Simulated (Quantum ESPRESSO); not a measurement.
# Carriers in GaP, part 5 of 6

How do electrons and holes move in GaP? Find the band edges, their curvature and the transport coefficients against doping.

Quantum ESPRESSO 7.5; DFT PBEsol, scalar-relativistic, plane waves, GBRV ultrasoft pseudopotentials.

So far, gap on the ground-state mesh (eV): step 2 (a first look on a coarse mesh) 1.51; step 3 (relaxing the structure) 1.49. The relaxed cell has a = 5.430 Å (conventional setting).

## (7) Locating the extrema

An extremum need not lie on a mesh point. Small steps around each candidate give slope and curvature, and a Newton step moves towards the true extremum.

bands.in

```
&CONTROL
  verbosity = 'high'
  calculation = 'bands'
  prefix      = 'x'
  outdir      = './tmp'
  pseudo_dir  = './pseudo'
/
&SYSTEM
  nbnd = 20
  ibrav       = 0
  nat         = 2
  ntyp        = 2
  ecutwfc     = 45.0
  ecutrho     = 270.0
  occupations = 'fixed'
/
&ELECTRONS
  diago_full_acc = .true.
  diago_thr_init = 1.0d-9
  conv_thr         = 1.0d-12
  mixing_beta      = 0.7
  electron_maxstep = 100
/
ATOMIC_SPECIES
 Ga     69.7230  Ga.upf
 P      30.9738  P.upf
CELL_PARAMETERS angstrom
     0.000000000    2.714873255    2.714873255
     2.714873255    0.000000000    2.714873255
     2.714873255    2.714873255    0.000000000
ATOMIC_POSITIONS crystal
 Ga     0.000000000   0.000000000   0.000000000
 P      0.250000000   0.250000000   0.250000000
K_POINTS crystal
 19
   0.000000000  0.444444444  0.444444444 1
   0.000000000  0.468500706  0.468500706 1
   0.024056261  0.444444444  0.468500706 1
   0.024056261  0.468500706  0.444444444 1
   0.017010345  0.461454790  0.478465135 1
  -0.017010345  0.461454790  0.444444444 1
   0.017010345  0.478465135  0.461454790 1
  -0.017010345  0.444444444  0.461454790 1
   0.034020691  0.461454790  0.461454790 1
   0.000000000  0.427434099  0.461454790 1
   0.000000000  0.420388183  0.420388183 1
  -0.024056261  0.444444444  0.420388183 1
  -0.024056261  0.420388183  0.444444444 1
  -0.017010345  0.427434099  0.410423754 1
   0.017010345  0.427434099  0.444444444 1
  -0.017010345  0.410423754  0.427434099 1
   0.017010345  0.444444444  0.427434099 1
  -0.034020691  0.427434099  0.427434099 1
   0.000000000  0.461454790  0.427434099 1
```

Started as:

```console
$ OMP_NUM_THREADS=1 mpirun -n 4 pw.x -nk 4 -in bands.in > bands.out
```

Output:

```text
[banner, memory and clock lines left out]
Program PWSCF v.7.5

     Atomic positions and unit cell read from directory:
     ./tmp/x.save/

     Message from routine setup:
     using ibrav=0 with symmetry is DISCOURAGED, use correct ibrav instead

     G-vector sticks info

     bravais-lattice index     =            0
     lattice parameter (alat)  =       7.2554  a.u.
     unit-cell volume          =     270.0693 (a.u.)^3
     number of atoms/cell      =            2
     number of atomic types    =            2
     number of electrons       =        24.00
     number of Kohn-Sham states=           20
     kinetic-energy cutoff     =      45.0000  Ry
     charge density cutoff     =     270.0000  Ry
     Exchange-correlation= SLA  PW   PSX  PSC
                           (   1   4  10   8   0   0   0)

     celldm(1)=   7.255434  celldm(2)=   0.000000  celldm(3)=   0.000000
     celldm(4)=   0.000000  celldm(5)=   0.000000  celldm(6)=   0.000000

     crystal axes: (cart. coord. in units of alat)
               a(1) = (   0.000000   0.707107   0.707107 )
               a(2) = (   0.707107   0.000000   0.707107 )
               a(3) = (   0.707107   0.707107   0.000000 )

     reciprocal axes: (cart. coord. in units 2 pi/alat)
               b(1) = ( -0.707107  0.707107  0.707107 )
               b(2) = (  0.707107 -0.707107  0.707107 )
               b(3) = (  0.707107  0.707107 -0.707107 )

     PseudoPot. # 1 for Ga read from file:
     ./pseudo/Ga.upf
     Pseudo is Ultrasoft + core correction, Zval = 19.0
     Using radial grid of  871 points,  6 beta functions with:
                l(1) =   0
                l(2) =   0
                l(3) =   1
                l(4) =   1
                l(5) =   2
                l(6) =   2
     Q(r) pseudized with  8 coefficients,  rinner =    1.250   1.250   1.250
                                                       1.250   1.250

     PseudoPot. # 2 for P  read from file:
     ./pseudo/P.upf
     Pseudo is Ultrasoft + core correction, Zval =  5.0
     Using radial grid of  903 points,  6 beta functions with:
                l(1) =   0
                l(2) =   0
                l(3) =   1
                l(4) =   1
                l(5) =   2
                l(6) =   2
     Q(r) pseudized with  8 coefficients,  rinner =    1.300   1.300   1.300
                                                       1.300   1.300

     atomic species   valence    mass     pseudopotential
     Ga               19.00    69.72300     Ga( 1.00)
     P                 5.00    30.97380     P ( 1.00)

     24 Sym. Ops. (no inversion) found

   Cartesian axes

     site n.     atom                  positions (alat units)
         1        Ga     tau(   1) = (   0.0000000   0.0000000   0.0000000  )
         2        P      tau(   2) = (   0.3535534   0.3535534   0.3535534  )

   Crystallographic axes

     site n.     atom                  positions (cryst. coord.)
         1        Ga     tau(   1) = (  0.0000000  0.0000000  0.0000000  )
         2        P      tau(   2) = (  0.2500000  0.2500000  0.2500000  )

     number of k points=    19
                       cart. coord. in units 2pi/alat
        k(    1) = (   0.6285394   0.0000000  -0.0000000), wk =   0.1052632
        k(    2) = (   0.6625601  -0.0000000   0.0000000), wk =   0.1052632
        k(    3) = (   0.6285394   0.0340207  -0.0000000), wk =   0.1052632
        k(    4) = (   0.6285394  -0.0000000   0.0340207), wk =   0.1052632
        k(    5) = (   0.6525956   0.0240563   0.0000000), wk =   0.1052632
        k(    6) = (   0.6525956  -0.0240563   0.0000000), wk =   0.1052632
        [...]

                       cryst. coord.
        k(    1) = (  -0.0000000   0.4444444   0.4444444), wk =   0.1052632
        k(    2) = (  -0.0000000   0.4685007   0.4685007), wk =   0.1052632
        k(    3) = (   0.0240563   0.4444444   0.4685007), wk =   0.1052632
        k(    4) = (   0.0240563   0.4685007   0.4444444), wk =   0.1052632
        k(    5) = (   0.0170103   0.4614548   0.4784651), wk =   0.1052632
        k(    6) = (  -0.0170103   0.4614548   0.4444444), wk =   0.1052632
        [...]

     Dense  grid:    20179 G-vectors     FFT dimensions: (  40,  40,  40)

     Smooth grid:    11017 G-vectors     FFT dimensions: (  32,  32,  32)

     Dynamical RAM for                 wfc:       0.42 MB

     Dynamical RAM for     wfc (w. buffer):       0.42 MB

     Dynamical RAM for           str. fact:       0.62 MB

     Dynamical RAM for           local pot:       0.00 MB

     Dynamical RAM for          nlocal pot:       0.76 MB

     Dynamical RAM for                qrad:       2.64 MB

     Dynamical RAM for          rho,v,vnew:       2.39 MB

     Dynamical RAM for           G-vectors:       1.24 MB

     Dynamical RAM for          h,s,v(r/c):       0.07 MB

     Dynamical RAM for          <psi|beta>:       0.01 MB

     Dynamical RAM for                 psi:       0.84 MB

     Dynamical RAM for                hpsi:       0.84 MB

     Dynamical RAM for                spsi:       0.84 MB

     Dynamical RAM for      wfcinit/wfcrot:       0.85 MB

     Dynamical RAM for           addusdens:      14.62 MB

     The potential is recalculated from file :
     ./tmp/x.save/charge-density

     Starting wfcs are   16 randomized atomic wfcs +    4 random wfcs

     Band Structure Calculation
     Davidson diagonalization with overlap

     Computing kpt #:     1  of     5 on this pool

     Computing kpt #:     2  of     5 on this pool

     Computing kpt #:     3  of     5 on this pool

     Computing kpt #:     4  of     5 on this pool

     Computing kpt #:     5  of     5 on this pool

     ethr =  1.00E-09,  avg # of iterations = 36.1

     End of band structure calculation

          k = 0.6285 0.0000-0.0000 (  1371 PWs)   bands (ev):

   -86.0827 -86.0827 -86.0827  -6.8523  -6.6633  -6.6633  -6.6627  -6.6028
    -1.9835   1.2082   5.0917   5.0917   9.2395   9.6773  17.9059  17.9059
    18.6232  19.9469  21.2165  21.2165

          k = 0.6626-0.0000 0.0000 (  1371 PWs)   bands (ev):

   -86.0828 -86.0826 -86.0826  -6.8543  -6.6636  -6.6618  -6.6618  -6.6023
    -1.8393   1.0236   5.0558   5.0558   9.2593   9.5619  18.2212  18.2212
    18.8440  20.0490  20.8651  20.8651

          k = 0.6285 0.0340-0.0000 (  1373 PWs)   bands (ev):

   -86.0828 -86.0827 -86.0826  -6.8519  -6.6644  -6.6638  -6.6613  -6.6030
    -1.9800   1.2098   5.0625   5.0746   9.2910   9.7233  17.6695  17.8932
    18.7357  19.9614  21.1371  21.2369

          k = 0.6285-0.0000 0.0340 (  1373 PWs)   bands (ev):

   -86.0828 -86.0827 -86.0826  -6.8519  -6.6644  -6.6638  -6.6613  -6.6030
    -1.9800   1.2098   5.0625   5.0746   9.2910   9.7233  17.6695  17.8932
    18.7357  19.9614  21.1371  21.2369

     [... levels at further points cut ...]
          k = 0.6285-0.0241 0.0241 (  1373 PWs)   bands (ev):

   -86.0828 -86.0827 -86.0826  -6.8519  -6.6647  -6.6635  -6.6614  -6.6030
    -1.9800   1.2098   5.0377   5.1000   9.2871   9.7266  17.7291  17.8205
    18.7538  19.9534  21.1300  21.2468

     XML data file, pseudopotentials, collected wavefunctions
```

It took 2.5 s on 4 MPI ranks of Arm Neoverse V1, shared host; peak memory 0.09 GiB.

## (8) Search between mesh points

bands.in

```
&CONTROL
  verbosity = 'high'
  calculation = 'bands'
  prefix      = 'x'
  outdir      = './tmp'
  pseudo_dir  = './pseudo'
/
&SYSTEM
  nbnd = 20
  ibrav       = 0
  nat         = 2
  ntyp        = 2
  ecutwfc     = 45.0
  ecutrho     = 270.0
  occupations = 'fixed'
/
&ELECTRONS
  diago_full_acc = .true.
  diago_thr_init = 1.0d-9
  conv_thr         = 1.0d-12
  mixing_beta      = 0.7
  electron_maxstep = 100
/
ATOMIC_SPECIES
 Ga     69.7230  Ga.upf
 P      30.9738  P.upf
CELL_PARAMETERS angstrom
     0.000000000    2.714873255    2.714873255
     2.714873255    0.000000000    2.714873255
     2.714873255    2.714873255    0.000000000
ATOMIC_POSITIONS crystal
 Ga     0.000000000   0.000000000   0.000000000
 P      0.250000000   0.250000000   0.250000000
K_POINTS crystal
 19
   0.000000000  0.430930294  0.430930294 1
   0.000000000  0.438949048  0.438949048 1
   0.008018754  0.430930294  0.438949048 1
   0.008018754  0.438949048  0.430930294 1
   0.005670115  0.436600409  0.442270524 1
  -0.005670115  0.436600409  0.430930294 1
   0.005670115  0.442270524  0.436600409 1
  -0.005670115  0.430930294  0.436600409 1
   0.011340230  0.436600409  0.436600409 1
   0.000000000  0.425260179  0.436600409 1
   0.000000000  0.422911540  0.422911540 1
  -0.008018754  0.430930294  0.422911540 1
  -0.008018754  0.422911540  0.430930294 1
  -0.005670115  0.425260179  0.419590063 1
   0.005670115  0.425260179  0.430930294 1
  -0.005670115  0.419590063  0.425260179 1
   0.005670115  0.430930294  0.425260179 1
  -0.011340230  0.425260179  0.425260179 1
   0.000000000  0.436600409  0.425260179 1
```

Output:

```text
[banner, memory and clock lines left out]
Program PWSCF v.7.5

     Atomic positions and unit cell read from directory:
     ./tmp/x.save/

     Message from routine setup:
     using ibrav=0 with symmetry is DISCOURAGED, use correct ibrav instead

     G-vector sticks info

     bravais-lattice index     =            0
     lattice parameter (alat)  =       7.2554  a.u.
     unit-cell volume          =     270.0693 (a.u.)^3
     number of atoms/cell      =            2
     number of atomic types    =            2
     number of electrons       =        24.00
[...]
18.5595  19.9171  21.3111  21.3111

          k = 0.6094 0.0113-0.0000 (  1377 PWs)   bands (ev):

[...]
18.4788  19.8732  21.4403  21.4572

          k = 0.6094-0.0000 0.0113 (  1377 PWs)   bands (ev):

[...]
18.4788  19.8732  21.4403  21.4572

     [... levels at further points cut ...]
          k = 0.6094-0.0080 0.0080 (  1377 PWs)   bands (ev):

   -86.0828 -86.0827 -86.0827  -6.8507  -6.6646  -6.6645  -6.6618  -6.6032
    -2.0871   1.3445   5.1145   5.1214   9.2415   9.7628  17.6714  17.6856
    18.4791  19.8731  21.4416  21.4559

     XML data file, pseudopotentials, collected wavefunctions
```

The job ended after 2.4 s (4 MPI ranks; peak memory 0.09 GiB; 9.5 s of CPU time).

(Part 5 of 6 ends here.)

[Launcher and loader lines and one remark on files are left out of these logs.]

[Logs are printed without paths, hosts, clocks, repeated set-up lines and the standing remarks that a program may print on its own settings, such as how far it seeks lower states.]

[Hosts, paths, dates, database ids (printed as entryN), source tags and the programs' standing remarks are cut or masked in the printed files.]
